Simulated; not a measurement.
# Stack of Al2S2 under honeycomb GeS, upper layer turned by 180° in a perpendicular field, part 2 of 4

Wanted: the out-of-plane response of the stack of Al2S2 under honeycomb GeS, upper layer turned by 180°. A positive field points along +c.

Plane-wave DFT, PBE-D3(BJ), built-in PAW (the session's first sound run).

So far. Step 2 (Relaxing the slab): The lattice constant a goes from 3.531 to 3.521 Å.

## Step 3: Single point, field 0

A sawtooth potential applies the field, turning back in the middle of the vacuum. With the dipole correction the typed value is the field outside the slab. The induced dipole is small, so the SCF threshold is tight.

The cell differs from the one that the last finished run ended in (c 48.570 → 27.209 Å).

input.yaml

```yaml
crystal:
  lattice:
    - [3.5210192079, 0.0, 0.0]
    - [-1.7605096039, 3.0492920812, 0.0]
    - [0.0, 0.0, 27.2088996152]
  atoms:
    - { symbol: S, position: [0.3333333333, 0.6666666667, 0.3307741264] }
    - { symbol: Al, position: [0.0, 0.0, 0.3707717569] }
    - { symbol: Al, position: [0.0, 0.0, 0.4655268202] }
    - { symbol: S, position: [0.3333333333, 0.6666666667, 0.5054108002] }
    - { symbol: S, position: [0.6666666667, 0.3333333333, 0.619863543] }
    - { symbol: Ge, position: [0.0, 0.0, 0.6692258736] }
kpoints:
  mp_grid: { grid: [18, 18, 1] }
  band_path:
    path: [[0, 0, 0], [0.5, 0, 0], [0.33333333, 0.33333333, 0], [0, 0, 0]]
    npoints: 16
hamiltonian:
  xc: pbe
  dispersion: d3bj
scf:
  occupations: { method: fermi_dirac, width: 0.05 }
  convergence: { dr2_threshold: 1.0e-10 }
efield:
  axis: 3
  dipole_correction: true
  ramp_position: 0.97
  ramp_width: 0.06
  amplitude: 0
output:
  dos: { projected: true, e_range: [-6, 5] }
  bader: true
  write_potential: true
  write_density: true
  volumetric_format: npy
  elf: true
```

Launch:

```bash
dft run input.yaml --threads 4 --pin off --max-ram 6144MiB --backend cpu --events-out ev --progress --plain --runs-dir out
```

Numbers of over 12 decimals in the logs are rounded to 6 here.

The program printed:

```text
[...]
Crystal: 6 atoms, lattice volume = 292.132 Å³
Basis set: ecut = 420 eV, 5653 PW (Γ)
Bands: 25, of which v1, the nominal top of the filled ones, is band 19 counted from 1 (18 counted from 0)
Symmetry: 6 space group operations
[...]
k-points: 37 of 324 (time reversal used)
[...]
SCF iter   1: F=—  HF=-8081.480690 eV  |F-HF|=—  |Δ(HF+E_count)|=         —  Δρ=1.84e-3  dr2=3.65e-2  ethr=1.77e-3  p=0.058 e·Å  D=3.59e-2 V/Å  ΔV_dip=-0.98 eV  dr2_dipole=6.38e-4  V_vac-E_F(+/−)=4.30/5.28 eV  ⟨swp⟩=9.3  Hψ=5703  notcnv=0
efield: sawtooth ramp at fractional position 0.9700 (set: `efield.ramp_position`, or a place that a band, a saddle search or an elastic batch's reference lends), width 0.0600; the density the first Hamiltonian is built on has a dipole p = 0.058 e·Å; the dipole correction subtracts the counter field D = 3.59e-2 V/Å, which shifts the + side's vacuum level by -0.98 eV against the − side's; the planar-averaged density in the ramp window peaks in size at 3.0e-5 e/Å³
[...]
SCF iter   2: F=—  HF=-8081.481838 eV  |F-HF|=—  |Δ(HF+E_count)|=   1.15e-3  Δρ=1.63e-3  dr2=4.46e-2  ethr=9.60e-5  p=0.035 e·Å  D=2.18e-2 V/Å  ΔV_dip=-0.59 eV  dr2_dipole=2.45e-3  V_vac-E_F(+/−)=4.38/4.97 eV  ⟨swp⟩=3.0  Hψ=1934  notcnv=0  defer=39
[...]
SCF iter  12: F=-8081.474279 eV  HF=-8081.474279 eV  |F-HF|=3.55e-11  |Δ(HF+E_count)|=  2.16e-10  Δρ=5.19e-8  dr2=3.85e-11  ethr=1.00e-12  p=0.042 e·Å  D=2.60e-2 V/Å  ΔV_dip=-0.71 eV  dr2_dipole=6.00e-12  V_vac-E_F(+/−)=4.38/5.09 eV  ⟨swp⟩=8.5  Hψ=2617  notcnv=0
SCF 1 converged in 12 iterations: F = -8081.474279 eV  dr2 = 3.85e-11
[...]
NSCF: frozen V_eff on 49 k-points
efield: sawtooth ramp at fractional position 0.9700 (kept from the solve that this one continues, or follows in the run), width 0.0600; the density the first Hamiltonian is built on has a dipole p = 0.042 e·Å; the dipole correction subtracts the counter field D = 2.60e-2 V/Å, which shifts the + side's vacuum level by -0.71 eV against the − side's; the planar-averaged density in the ramp window peaks in size at 1.1e-5 e/Å³
WARN: The output density's exchange-correlation potential varies sharply where the density is thin. Do not read a vacuum level from v_tot or v_xc, or from such a field of the output density. On a cell that repeats whose density bears no net charge and no dipole along the vacuum's axis use v_es (v_loc + v_h of the components); under efield.dipole_correction with no amplitude use v_es + v_field, which holds any externa [...]
SCF converged after 12 iterations
Free energy (F): -8081.474279 eV
[...]
Internal energy: -8081.474279 eV  (E = F + TS)
E sigma→0 (E₀):  -8081.474279 eV
Fermi energy:    0.049827 eV
Dipole field:    D = 0.025953 V/Å  (p = 0.041899 e·Å, saw-weighted, corrected)
Work function:   Φ+ = 4.3847 eV   Φ− = 5.0909 eV
Levels:          The Fermi level and band energies are counted from a zero that moves with the ramp; work functions are not
[...]
--- Band table (eV; the first three rows and the last of 37) ---
  k-point 0: bands = [... 15 lower, -1.8657, -1.8511, -1.8511, -0.9698, 1.5375, 2.7998, 3.4521, 3.6966, ... 2 higher]
  k-point 1: bands = [... 15 lower, -2.1298, -1.9047, -1.7372, -0.9556, 1.7226, 2.9640, 3.5997, 3.6370, ... 2 higher]
  k-point 2: bands = [... 15 lower, -2.2477, -2.0513, -1.6390, -0.9353, 2.0060, 3.2681, 3.5088, 3.8219, ... 2 higher]
  k-point 36: bands = [... 15 lower, -3.3909, -2.8172, -2.0968, -1.7225, 0.9845, 1.3856, 3.3425, 3.4237, ... 2 higher]
--- Bader charges: 6 sites ---
  site symbol  charge [e]  shift [e] shared [e]
     0      S     -1.5331     0.0001    -1.5357
     1     Al      1.8140     0.2356     1.5249
     2     Al      1.8209     0.2401     1.5469
     3      S     -1.5313     0.0001    -1.5338
     4      S     -0.7256     0.0008    -0.7256
     5     Ge      0.7233     0.0008     0.7233
  maxima off the nuclei: 2, with 0.5683 electrons
  on the straight line to a nucleus their density falls by 5.8e-5 to 1.3e-4 of itself; PAW files or a low cutoff
  can make one that falls by little (a run on other files and one at a higher cutoff tell): if they did, read the shared
  charge, to which what the maxima have on the atom's side is counted
  estimated error of the sums over rays = 5.6e-4 e
```

Elapsed: 31 s, on 4 threads of Arm Neoverse V1, shared host; peak memory 0.71 GiB; 2.1 min of CPU time.

This step gave:

```
gap on the k-mesh                  : 1.913 eV
dipole along the normal            : 0.04190 e·Å
gap along the path                 : 1.912 eV
smallest direct gap along the path : 2.365 eV
step between the vacuum levels     : -0.7062 eV
ionisation energy, upper face      : 5.363 eV
electron affinity, upper face      : 3.451 eV
ionisation energy, lower face      : 6.070 eV
gap, the smaller of path and mesh  : 1.912 eV
```

Running mean over a fixed 2.7 Å (it still follows the layers) of the planar mean; the ramp of the sawtooth is left out. The electron's electrostatic potential energy less the Fermi level by z:

| z (Å) | electron's electrostatic potential energy less the Fermi level (eV) |
| --- | --- |
| 3.5 | 5.09 |
| 4.0 | 5.09 |
| 4.5 | 5.09 |
| 5.0 | 5.09 |
| 5.5 | 5.08 |
| 6.0 | 5.06 |
| 6.5 | 4.95 |
| 7.0 | 4.40 |
| 7.5 | 2.70 |
| 8.0 | 0.288 |
| 8.5 | -2.10 |
| 9.0 | -3.88 |
| 9.5 | -5.09 |
| 10.0 | -4.63 |
| 10.5 | -3.14 |
| 11.0 | -2.02 |
| 11.5 | -1.82 |
| 12.0 | -2.48 |
| 12.5 | -3.91 |
| 13.0 | -5.11 |
| 13.5 | -4.65 |
| 14.0 | -3.11 |
| 14.5 | -1.22 |
| 15.0 | 0.546 |
| 15.5 | 0.806 |
| 16.0 | -0.347 |
| 16.5 | -2.34 |
| 17.0 | -4.67 |
| 17.5 | -6.23 |
| 18.0 | -5.63 |
| 18.5 | -3.78 |
| 19.0 | -1.72 |
| 19.5 | 0.527 |
| 20.0 | 2.71 |
| 20.5 | 3.90 |
| 21.0 | 4.25 |
| 21.5 | 4.35 |
| 22.0 | 4.38 |
| 22.5 | 4.38 |
| 23.0 | 4.38 |
| 23.5 | 4.38 |
| 24.0 | 4.38 |

The density of states has structure finer than the step of the table below, so its rows give means over 0.2 eV, whole bins alone (the curve runs from -6 to 2.93 eV). Peaks (eV: height): -4.65: 6.78, -4.40: 8.39, -4.29: 6.90, -3.60: 10.3, -3.13: 9.86, -1.51: 7.91, -0.98: 8.43.

The density of states by energy, zero at the Fermi level of the run, which the smearing sets inside the gap; means over each step:

energy (eV), density of states (states/eV a cell) and a bar:
```
     -5.8        0.6 ###
     -5.6        0.5 ##
     -5.4        0.8 ###
     -5.2        1.3 #####
     -5.0        1.6 #######
     -4.8        4.1 ##################
     -4.6        4.4 ##################
     -4.4        5.6 ########################
     -4.2        4.4 ###################
     -4.0        3.4 ###############
     -3.8        4.2 ##################
     -3.6        7.1 ##############################
     -3.4        5.3 ######################
     -3.2        6.5 ############################
     -3.0        6.0 #########################
     -2.8        2.9 ############
     -2.6        2.2 #########
     -2.4        1.9 ########
     -2.2        2.2 #########
     -2.0        3.3 ##############
     -1.8        4.2 ##################
     -1.6        5.0 #####################
     -1.4        2.7 ############
     -1.2        1.8 ########
     -1.0        2.8 ############
     -0.8        0.0 
     -0.6        0.0 
     -0.4        0.0 
     -0.2        0.0 
      0.0        0.0 
      0.2        0.0 
      0.4        0.0 
      0.6        0.0 
      0.8        0.0 
      1.0        1.8 ########
      1.2        3.3 ##############
      1.4        2.8 ############
      1.6        3.7 ################
      1.8        2.9 ############
      2.0        1.9 ########
      2.2        0.5 ##
      2.4        0.5 ##
      2.6        1.0 ####
      2.8        2.0 ########
```

Projected DOS per atom over height of the atomic layer and energy from the Fermi level. Layers: S Al Al S S Ge from below.

Values in states/eV, 22 rows by 6 columns, each cell a mean:
```
0.11 0.35 0.35 0.11 0.09 0.19
0.05 0.17 0.16 0.05 0.01 0.01
0.09 0.22 0.21 0.09 0.63 1.15
0.16 0.30 0.29 0.16 0.76 1.29
0.27 0.41 0.45 0.27 0.27 0.50
0.00 0.00 0.00 0.00 0.00 0.00
0.00 0.00 0.00 0.00 0.00 0.00
0.00 0.00 0.00 0.00 0.00 0.00
0.00 0.00 0.00 0.00 0.00 0.00
0.29 0.16 0.15 0.36 0.29 0.21
0.43 0.39 0.41 0.42 0.55 0.47
0.40 0.66 0.69 0.37 1.04 0.95
0.33 0.08 0.10 0.23 1.02 0.83
0.66 0.09 0.09 0.65 0.50 0.12
1.79 0.25 0.24 1.72 0.86 0.30
1.90 0.38 0.40 1.91 1.07 0.42
1.21 0.36 0.33 1.11 1.21 0.45
1.17 0.51 0.45 1.00 0.95 0.44
0.85 0.35 0.38 1.08 1.35 0.66
0.41 0.18 0.20 0.49 0.51 0.26
0.20 0.08 0.10 0.23 0.11 0.06
0.22 0.09 0.09 0.20 0.00 0.00
```
Columns: height of the atomic layer (Å) from 9 to 18.2 (not evenly spaced); rows upwards: energy from the Fermi level (eV) from -5.96 to 2.86.

Electronic bands along the path, in eV, zero at the Fermi level of the run, which the smearing sets inside the gap:

| point | band 16 | band 17 | band 18 | band 19 | band 20 | band 21 | band 22 | band 23 |
| --- | --- | --- | --- | --- | --- | --- | --- | --- |
| Γ | -1.92 | -1.90 | -1.90 | -1.02 | 1.49 | 2.75 | 3.40 | 3.65 |
| halfway | -2.75 | -2.64 | -1.51 | -1.08 | 1.43 | 2.33 | 3.33 | 3.59 |
| M | -3.18 | -3.15 | -2.22 | -1.91 | 0.93 | 1.10 | 2.51 | 2.64 |
| halfway | -3.61 | -2.98 | -2.07 | -1.85 | 1.16 | 1.64 | 3.09 | 3.37 |
| K | -3.44 | -2.87 | -2.15 | -1.77 | 0.93 | 1.34 | 3.29 | 3.37 |
| halfway | -3.41 | -3.31 | -1.44 | -1.12 | 1.94 | 2.59 | 3.42 | 3.83 |
| Γ | -1.92 | -1.90 | -1.90 | -1.02 | 1.49 | 2.75 | 3.40 | 3.65 |

ELF in the ca plane at fractional y = 1.000, with atoms of Al and Ge within 0.2 Å of it. It is the smooth field of the valence electrons, not physical close to the nuclei.

Ten even steps from '0' (0.00 × 1e-1) to '9' (9.91 × 1e-1), each cell a mean:
```
00000000000000000000121004999500021000000012
00000000000000000012355315899512554210001233
00000000000000001245677643565436776530014566
00000000000000002467777631111135777751026777
00000000000000012467777531000135777751026777
00000000000000001356777642333236777641025676
00000000000000000124567534787535665420002444
00000000000000000001232104999600232100000122
00000000000000000000110113999501011000000012
```
Columns run along c (16.0 Å, from fractional 0.06 to 0.64 of the cell), rows up along a (3.5 Å). Atoms in or near the plane, at fractional coordinates: Al at (0.37, 0.00), Al at (0.47, 0.00).

Electrostatic potential energy in the ca plane at fractional y = 1.000, with atoms of Al and Ge within 0.2 Å of it. With pseudopotentials it is smooth inside the atoms' cores, unlike the true potential.

Ten even steps from '0' (-26 eV) to '9' (5 eV), each cell a mean:
```
35436753552589999999850000289999999999999999
32247874224789999999874102689999999999999999
76678987667789999998887667899999999999999999
88889998888778999998778888999999999999999999
88899999888778999997778889999999999999999999
77889988777788999998888888899999999999999999
54468876446789999999886335799999999999999999
23336863332689999999861000489999999999999999
36535743663489999999850000279999999999999999
```
Columns run along c (16.0 Å, from fractional 0.35 to 0.94 of the cell; values clipped at the 3rd and 97th percentile), rows up along a (3.5 Å). Atoms in or near the plane, at fractional coordinates: Al at (0.37, 0.00), Al at (0.47, 0.00), Ge at (0.67, 0.00).

Valence density in the ca plane at fractional y = 1.000, with atoms of Al and Ge within 0.2 Å of it. It is the smooth field of the valence electrons, not physical close to the nuclei.

Values in e/Å³, 5 rows by 16 columns, each cell a mean:
```
0.00 0.00 0.00 0.00 0.00 0.00 0.02 0.13 0.14 0.22 0.23 0.13 0.14 0.03 0.03 0.17
0.00 0.00 0.00 0.00 0.00 0.00 0.05 0.27 0.25 0.11 0.11 0.24 0.29 0.07 0.08 0.28
0.00 0.00 0.00 0.00 0.00 0.00 0.08 0.36 0.25 0.07 0.07 0.23 0.38 0.10 0.12 0.38
0.00 0.00 0.00 0.00 0.00 0.00 0.04 0.23 0.23 0.15 0.15 0.22 0.24 0.05 0.06 0.24
0.00 0.00 0.00 0.00 0.00 0.00 0.02 0.11 0.10 0.24 0.26 0.10 0.12 0.02 0.02 0.17
```
Columns run along c (16.0 Å, from fractional 0.06 to 0.64 of the cell), rows up along a (3.5 Å). Atoms in or near the plane, at fractional coordinates: Al at (0.37, 0.00), Al at (0.47, 0.00).

The gap is 1.91 eV, with the valence edge 5.36 eV and the conduction edge 3.45 eV under the upper vacuum level.

## Step 4: Single point, field 0.05 V/Å

Changes to input.yaml since step 3:

```diff
@@ -28,6 +28,4 @@
   ramp_width: 0.06
-  amplitude: 0
+  amplitude: 0.05
 output:
-  dos: { projected: true, e_range: [-6, 5] }
-  bader: true
   write_potential: true
@@ -35,2 +33 @@
   volumetric_format: npy
-  elf: true
```

The program printed:

```text
[...]
Crystal: 6 atoms, lattice volume = 292.132 Å³
Basis set: ecut = 420 eV, 5653 PW (Γ)
Bands: 25, of which v1, the nominal top of the filled ones, is band 19 counted from 1 (18 counted from 0)
Symmetry: 6 space group operations
[...]
k-points: 37 of 324 (time reversal used)
[...]
k-point 0: bands = [... 15 lower, -1.8522, -1.8077, -1.8077, -0.9592, 1.5880, 2.7767, 3.4325, 3.7418, ... 2 higher]
  k-point 1: bands = [... 15 lower, -2.1214, -1.8616, -1.7193, -0.9456, 1.7737, 2.9410, 3.6165, 3.6452, ... 2 higher]
  k-point 2: bands = [... 15 lower, -2.2740, -2.0089, -1.6221, -0.9263, 2.0577, 3.2594, 3.5400, 3.8020, ... 2 higher]
  k-point 36: bands = [... 15 lower, -3.4100, -2.8383, -2.0546, -1.7377, 0.9646, 1.4313, 3.3232, 3.4668, ... 2 higher]
[key lines of the parts left out:]
SCF converged after 16 iterations
Free energy (F): -8081.477123 eV
Fermi energy:    0.048945 eV
Dipole field:    D = 0.044504 V/Å  (p = 0.071849 e·Å, saw-weighted, corrected)
```

Run time: 16 s. Hardware: 4 threads; peak memory 0.69 GiB; 61 s of CPU time.

The dipole is 0.0718 e·Å, 0.0299 e·Å from its value without field, and the gap 1.885 eV.

## Step 5: Single point, field -0.05 V/Å

Changes to input.yaml since step 4:

```diff
@@ -28,3 +28,3 @@
   ramp_width: 0.06
-  amplitude: 0.05
+  amplitude: -0.05
 output:
```

The program printed:

```text
[...]
Crystal: 6 atoms, lattice volume = 292.132 Å³
Basis set: ecut = 420 eV, 5653 PW (Γ)
Bands: 25, of which v1, the nominal top of the filled ones, is band 19 counted from 1 (18 counted from 0)
Symmetry: 6 space group operations
[...]
k-points: 37 of 324 (time reversal used)
[...]
k-point 0: bands = [... 15 lower, -1.8943, -1.8943, -1.8817, -0.9784, 1.4866, 2.8218, 3.4717, 3.6512, ... 2 higher]
  k-point 1: bands = [... 15 lower, -2.1004, -1.9477, -1.7570, -0.9633, 1.6710, 2.9858, 3.5551, 3.6563, ... 2 higher]
  k-point 2: bands = [... 15 lower, -2.2189, -2.0930, -1.6589, -0.9416, 1.9538, 3.2668, 3.4852, 3.8416, ... 2 higher]
  k-point 36: bands = [... 15 lower, -3.3728, -2.7956, -2.1405, -1.7061, 1.0039, 1.3397, 3.3614, 3.3798, ... 2 higher]
[key lines of the parts left out:]
SCF converged after 16 iterations
Free energy (F): -8081.472933 eV
Fermi energy:    0.047656 eV
Dipole field:    D = 0.007386 V/Å  (p = 0.011925 e·Å, saw-weighted, corrected)
```

It took 16 s on 4 threads; peak memory 0.68 GiB; 63 s of CPU time.

The dipole is 0.0119 e·Å, -0.0300 e·Å from its value without field, and the gap 1.918 eV.

## Step 6: Atoms held, field 0.1 V/Å

Changes to input.yaml since step 5:

```diff
@@ -28,3 +28,3 @@
   ramp_width: 0.06
-  amplitude: -0.05
+  amplitude: 0.1
 output:
```

The program printed:

```text
[...]
Crystal: 6 atoms, lattice volume = 292.132 Å³
Basis set: ecut = 420 eV, 5653 PW (Γ)
Bands: 25, of which v1, the nominal top of the filled ones, is band 19 counted from 1 (18 counted from 0)
Symmetry: 6 space group operations
[...]
k-points: 37 of 324 (time reversal used)
[...]
k-point 0: bands = [... 15 lower, -1.8414, -1.7644, -1.7644, -0.9464, 1.6380, 2.7527, 3.4129, 3.7868, ... 2 higher]
  k-point 1: bands = [... 15 lower, -2.0843, -1.8184, -1.7032, -0.9332, 1.8243, 2.9167, 3.5972, 3.6894, ... 2 higher]
  k-point 2: bands = [... 15 lower, -2.2952, -1.9662, -1.6082, -0.9145, 2.1089, 3.2436, 3.5760, 3.7821, ... 2 higher]
  k-point 36: bands = [... 15 lower, -3.4302, -2.8590, -2.0150, -1.7508, 0.9444, 1.4768, 3.3037, 3.5088, ... 2 higher]
[key lines of the parts left out:]
SCF converged after 16 iterations
Free energy (F): -8081.481464 eV
Fermi energy:    0.047157 eV
Dipole field:    D = 0.063043 V/Å  (p = 0.101778 e·Å, saw-weighted, corrected)
```

Run time: 16 s. Hardware: 4 threads; peak memory 0.68 GiB; 63 s of CPU time.

The dipole is 0.102 e·Å, 0.0599 e·Å from its value without field, and the gap 1.853 eV.

## Step 7: Atoms held, field 0.2 V/Å

Changes to input.yaml since step 6:

```diff
@@ -28,3 +28,3 @@
   ramp_width: 0.06
-  amplitude: 0.1
+  amplitude: 0.2
 output:
```

The program printed:

```text
[...]
Crystal: 6 atoms, lattice volume = 292.132 Å³
Basis set: ecut = 420 eV, 5653 PW (Γ)
Bands: 25, of which v1, the nominal top of the filled ones, is band 19 counted from 1 (18 counted from 0)
Symmetry: 6 space group operations
[...]
k-points: 37 of 324 (time reversal used)
[...]
k-point 0: bands = [... 15 lower, -1.8275, -1.6781, -1.6781, -0.9145, 1.7367, 2.7013, 3.3741, 3.8762, ... 2 higher]
  k-point 1: bands = [... 15 lower, -2.0139, -1.7324, -1.6753, -0.9012, 1.9241, 2.8642, 3.5581, 3.7778, ... 2 higher]
  k-point 2: bands = [... 15 lower, -2.3231, -1.8807, -1.5895, -0.8824, 2.2099, 3.1976, 3.6531, 3.7432, ... 2 higher]
  k-point 36: bands = [... 15 lower, -3.3608, -2.8988, -1.9515, -1.7627, 0.9031, 1.5669, 3.2639, 3.5889, ... 2 higher]
[key lines of the parts left out:]
SCF converged after 16 iterations
Free energy (F): -8081.494634 eV
Fermi energy:    0.045304 eV
Dipole field:    D = 0.100090 V/Å  (p = 0.161588 e·Å, saw-weighted, corrected)
```

Run time: 16 s. Hardware: 4 threads; peak memory 0.68 GiB.

The dipole is 0.162 e·Å, 0.120 e·Å from its value without field, and the gap 1.780 eV.

## Step 8: Single point, field 0.3 V/Å

Changes to input.yaml since step 7:

```diff
@@ -28,4 +28,6 @@
   ramp_width: 0.06
-  amplitude: 0.2
+  amplitude: 0.3
 output:
+  dos: { projected: true, e_range: [-6, 5] }
+  bader: true
   write_potential: true
@@ -33 +35,2 @@
   volumetric_format: npy
+  elf: true
```

The program printed:

```text
[...]
Crystal: 6 atoms, lattice volume = 292.132 Å³
Basis set: ecut = 420 eV, 5653 PW (Γ)
Bands: 25, of which v1, the nominal top of the filled ones, is band 19 counted from 1 (18 counted from 0)
Symmetry: 6 space group operations
[...]
k-points: 37 of 324 (time reversal used)
[...]
0      S     -1.5436     0.0001    -1.5448
     1     Al      1.4864     0.0036     1.3644
     2     Al      1.8602     0.0064     1.7036
     3      S     -1.5252     0.0001    -1.5258
     4      S     -0.7380     0.0008    -0.7380
     5     Ge      0.7406     0.0008     0.7406
  maxima off the nuclei: 1, with 0.2803 electrons
[...]
charge, to which what the maxima have on the atom's side is counted
  estimated error of the sums over rays = 4.7e-4 e
[key lines of the parts left out:]
SCF converged after 16 iterations
Free energy (F): -8081.513782 eV
Fermi energy:    0.047831 eV
Dipole field:    D = 0.137117 V/Å  (p = 0.221364 e·Å, saw-weighted, corrected)
```

It took 34 s on 4 threads; peak memory 0.7 GiB.

The dipole is 0.221 e·Å, 0.179 e·Å from its value without field, and the gap 1.693 eV.

(Continued in part 3 of 4.)

[Logs are printed without paths, hosts, clocks, repeated set-up lines and the standing remarks that a program may print on its own settings, such as how far it seeks lower states.]

[Hosts, paths, dates, database ids (printed as entryN), source tags and the programs' standing remarks are cut or masked in the printed files.]

[Maps of the electrostatic potential energy from the program leave out the sawtooth potential of an applied field or a dipole correction, so their vacuum need not be flat; planar profiles and work functions include it.]
